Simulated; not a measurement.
# Calculated records

```
! title: Li3LaIn2 (built on the sites of a database entry of Li3LaBi2): relaxing the cell for a phonon run
! method: DFT PBEsol, scalar-relativistic, plane waves, PAW
! program: unnamed code
! settings of one run: cutoff 420 eV, 9×9×6 k-mesh, Methfessel-Paxton occupations, smearing width 0.2 eV
! cost: 3 runs, 35 s in all on 8 threads of Arm Neoverse V2, shared host (the runs of this entry)
! notes: The structure was built from a prototype and need not be the compound’s stable phase. Spin-orbit coupling is left out, which can matter for the heavy elements here. The starting cell was built on a prototype and not taken from a measurement, so the phase need not exist.
! space group after relaxation (within 0.01 Å): P-3m1
! lattice constant a: 4.903 Å
! lattice constant b: 4.903 Å
! lattice constant c: 6.593 Å
! volume per atom: 22.9 Å³
CELL_PARAMETERS angstrom
4.90347 0.00000 0.00000
-2.45173 4.24653 0.00000
0.00000 0.00000 6.59318
ATOMIC_POSITIONS crystal
Li 0.33333 0.66667 0.67532
Li 0.66667 0.33333 0.32468
Li 0.00000 0.00000 0.50000
La 0.00000 0.00000 0.00000
In 0.33333 0.66667 0.24210
In 0.66667 0.33333 0.75790
```

[Logs are printed without paths, hosts, clocks, repeated set-up lines and the standing remarks that a program may print on its own settings, such as how far it seeks lower states.]

[Hosts, paths, dates, database ids (printed as entryN), source tags and the programs' standing remarks are cut or masked in the printed files.]
